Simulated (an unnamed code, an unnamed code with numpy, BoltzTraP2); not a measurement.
# LuInP2 (invented, CuAu-ordered zincblende type): deformation potentials from strained cells, part 2 of 2

What does a small strain do to the gap and valleys of LuInP2 (invented, CuAu-ordered zincblende type)? The cell was relaxed beforehand at this level; its volume lies 17.5 % under that of the starting entry.

unnamed code; DFT LDA, scalar-relativistic, plane waves, PAW.

So far. Step 5 (Strained cell: uniform, -0.5 %): The pressure is 1.05 GPa.

## 8. Strained cell: along z, +0.5 %

A stretch along z gives the potentials and stresses for that axis.

The cell differs from the one that the last finished run ended in (a 4.169 → 4.189 Å, c 5.984 → 6.014 Å).

The input, input.yaml:

```yaml
crystal:
  lattice:
    - [4.189452678, 0.0, 0.0]
    - [0.0, 4.189452678, 0.0]
    - [0.0, 0.0, 6.0141306846]
  atoms:
    - { symbol: In, position: [0.0, 0.0, 0.0] }
    - { symbol: Lu, position: [0.5, 0.5, 0.5] }
    - { symbol: P, position: [0.0, 0.5, 0.2415200779] }
    - { symbol: P, position: [0.5, 0.0, 0.7584799221] }
kpoints:
  mp_grid: { grid: [6, 6, 4] }
hamiltonian:
  xc: lda
scf:
  occupations: { method: gaussian, width: 0.01 }
  n_extra_bands: 8
output:
  forces: true
  stress: true
  eigenvalues: true
  eigenstates: { kpoints: [[0.5, 0.5, 0.0], [0.0, 0.0, 0.0], [0.0, 0.0, 0.5]] }
  write_potential: true
  volumetric_format: npy
relax:
  adjacent_minimum: "off"
  f_tol: 0.002
  max_steps: 30
```

Launch:

```console
dft run input.yaml --threads 2 --pin off --max-ram 5120MiB --backend cpu --events-out ev --progress --plain --runs-dir out
```

Numbers of over 12 decimals in the logs are rounded to 6 here.

The log of the run:

```text
[...]
Crystal: 4 atoms, lattice volume = 105.557 Å³
Basis set: ecut = 420 eV, 2033 PW (Γ)
Bands: 32, of which v1, the nominal top of the filled ones, is band 24 counted from 1 (23 counted from 0)
Symmetry: 8 space group operations
[...]
k-points: 30 of 144 (time reversal used)
[...]
k-point 29: bands = [... 20 lower, 5.1392, 5.5800, 5.5800, 5.8770, 9.4599, 9.4599, 10.5778, 11.2677, ... 4 higher]
--- Relaxed structure (2 steps of the walk, 2 accepted, 0 SCFs on fresh bases) ---
  F+E_penalty+E_count = -21404.15130779 eV   max|allowed force component| = 1.067e-4 eV/Å
  atoms:
    - { symbol: In, position: [0.0, 0.0, 0.0] }
    - { symbol: Lu, position: [0.5, 0.5, 0.5] }
    - { symbol: P, position: [0.0, 0.5, 0.241520] }
    - { symbol: P, position: [0.5, 0.0, 0.7584799221] }
[key lines of the parts left out:]
SCF converged after 4 iterations
Free energy (F): -21404.151308 eV
Fermi energy:    7.527905 eV
P = ⅓ Tr σ = -0.3384 GPa (-3.384 kbar)
```

It took 9.1 s on 2 threads of Intel Xeon Platinum 8375C at 2.90GHz (Ice Lake), shared host; peak memory 0.47 GiB.

From the run's Fermi level; bands 1 to 24 are filled. Levels at the listed points:

```tsv
k1	k2	k3	band 22 (eV)	band 23 (eV)	band 24 (eV)	band 25 (eV)	band 26 (eV)	band 27 (eV)
0.5	0.5	0	-1.836	-1.836	-0.7828	0.3475	1.381	1.381
0	0	0	-1.3	-0.9359	-0.9359	0.4975	1.552	2.629
0	0	0.5	-1.979	-0.3476	-0.3476	2.173	2.28	2.768
```

## 9. Strained cell: along z, -0.5 %

The same strain reversed: the difference of the two runs gives the linear term.

The cell differs from the one that the last finished run ended in (c 6.014 → 5.954 Å).

Edit input.yaml of step 8 so:

```diff
@@ -4,3 +4,3 @@
     - [0.0, 4.189452678, 0.0]
-    - [0.0, 0.0, 6.0141306846]
+    - [0.0, 0.0, 5.9542885883]
   atoms:
```

The log of the run:

```text
[...]
Crystal: 4 atoms, lattice volume = 104.507 Å³
Basis set: ecut = 420 eV, 1999 PW (Γ)
Bands: 32, of which v1, the nominal top of the filled ones, is band 24 counted from 1 (23 counted from 0)
Symmetry: 8 space group operations
[...]
k-points: 30 of 144 (time reversal used)
[...]
k-point 29: bands = [... 20 lower, 5.2543, 5.6861, 5.6861, 5.9740, 9.6024, 9.6024, 10.7703, 11.3658, ... 4 higher]
--- Relaxed structure (2 steps of the walk, 2 accepted, 0 SCFs on fresh bases) ---
  F+E_penalty+E_count = -21404.15126339 eV   max|allowed force component| = 9.475e-4 eV/Å
  atoms:
    - { symbol: In, position: [0.0, 0.0, 0.0] }
    - { symbol: Lu, position: [0.5, 0.5, 0.500000] }
    - { symbol: P, position: [0.0, 0.5, 0.241520] }
    - { symbol: P, position: [0.5, 0.0, 0.758480] }
[key lines of the parts left out:]
SCF converged after 4 iterations
Free energy (F): -21404.151263 eV
Fermi energy:    7.652157 eV
P = ⅓ Tr σ = 0.3549 GPa (3.549 kbar)
```

It took 8.4 s on 2 threads; peak memory 0.46 GiB.

From the run's Fermi level; bands 1 to 24 are filled. Levels at the listed points:

```tsv
k1	k2	k3	band 22 (eV)	band 23 (eV)	band 24 (eV)	band 25 (eV)	band 26 (eV)	band 27 (eV)
0.5	0.5	0	-1.841	-1.841	-0.78	0.3688	1.363	1.363
0	0	0	-1.302	-0.9583	-0.9583	0.5063	1.521	2.633
0	0	0.5	-2.033	-0.3689	-0.3689	2.159	2.317	2.784
```

## 10. Deformation potentials

Levels of different cells share no zero. Differences between bands need none; single edges are taken against the potential at the nuclei and a deep semicore band.

This step: DFT LDA, scalar-relativistic, plane waves, PAW (unnamed code with numpy post-processing).

Numbers from this step:

```
modulus for uniform scaling (Voigt)     : 67.1 GPa
conduction volume potential             : 3.47 eV, from the deepest semicore band
valence volume potential                : 2.2 eV, from the deepest semicore band
longitudinal constants                  : 98.9, 98.9, 91.8 GPa, along x, y and z of the run's Cartesian frame, ions relaxed
effective acoustic potentials           : 3.44, 4.31 eV, electrons and holes, as the scattering model takes them: the volume part, with a shear part where a uniaxial potential or b and d were obtained; below cubic symmetry the r.m.s. over the strain directions that were run, each counted once
bulk modulus                            : 66.9 GPa
volume deformation potential of the gap : 1.27 eV, dE_gap/dlnV
pressure coefficient of the gap         : -27.9 meV/GPa
```

Central differences at +-0.005; hydro per unit volume strain; mean over a degenerate set; potential at the nuclei: smooth potential under a Gaussian of 0.2 Å, mean over atoms; neither reference gives absolute potentials. Deformation, by row:

```tsv
strain	band	point	kx (Å⁻¹)	ky (Å⁻¹)	kz (Å⁻¹)	dE/d(strain), from the electrostatic potential at the nuclei (eV)	the same from the deepest semicore band (eV)	lowest branch less the mean (eV)	highest branch less the mean (eV)
hydro	conduction	M	-0.75	-0.75	0	1.484	3.47	-	-
hydro	conduction	Γ	0	0	0	-1.396	0.59	-	-
hydro	valence	Z	0	0	-0.525	0.214	2.2	0	0
xx	conduction	M	-0.75	-0.75	0	3.112	4.772	-	-
xx	conduction	Γ	0	0	0	-1.845	-0.184	-	-
xx	valence	Z	0	0	-0.525	-0.932	0.729	-3.122	3.122
zz	conduction	M	-0.75	-0.75	0	-1.719	0.931	-	-
zz	conduction	Γ	0	0	0	-0.471	2.179	-	-
zz	valence	Z	0	0	-0.525	2.538	5.188	0	0
```

One per cent more volume, by uniform scaling, moves the gap of 0.72 eV by +13 meV.

## 11. What came out

```json
{
 "modulus for uniform scaling (Voigt)": "67.1 GPa",
 "conduction volume potential": "3.47 eV, from the deepest semicore band",
 "valence volume potential": "2.2 eV, from the deepest semicore band",
 "longitudinal constants": "98.9, 98.9, 91.8 GPa, along x, y and z of the run's Cartesian frame, ions relaxed",
 "effective acoustic potentials": "3.44, 4.31 eV, electrons and holes, as the scattering model takes them: the volume part, with a shear part where a uniaxial potential or b and d were obtained; below cubic symmetry the r.m.s. over the strain directions that were run, each counted once",
 "bulk modulus": "66.9 GPa",
 "volume deformation potential of the gap": "1.27 eV, dE_gap/dlnV",
 "pressure coefficient of the gap": "-27.9 meV/GPa"
}
```

In words: The gap changes by 1.27 eV per unit of uniform volume strain, and by -28 meV per GPa of hydrostatic pressure. Uniform shrinking of the cell narrows the gap. Pressure strains the axes unevenly, so the pressure coefficient follows from the strain along each axis and is not the volume potential over the bulk modulus. Differences between bands need no reference. Shifts of a single edge depend on the reference, and neither one used here is absolute. Spin–orbit coupling is left out, which can shift and split bands of the heavier elements. The structure was built on a prototype and is not known to exist; its stability against other structures was not tested. Below cubic symmetry pressure strains the axes unequally, so the pressure coefficient is built from the potentials along the axes and differs from −a/B.

[Launcher and loader lines and one remark on files are left out of these logs.]

[Logs are printed without paths, hosts, clocks, repeated set-up lines and the standing remarks that a program may print on its own settings, such as how far it seeks lower states.]

[Hosts, paths, dates, database ids (printed as entryN), source tags and the programs' standing remarks are cut or masked in the printed files.]
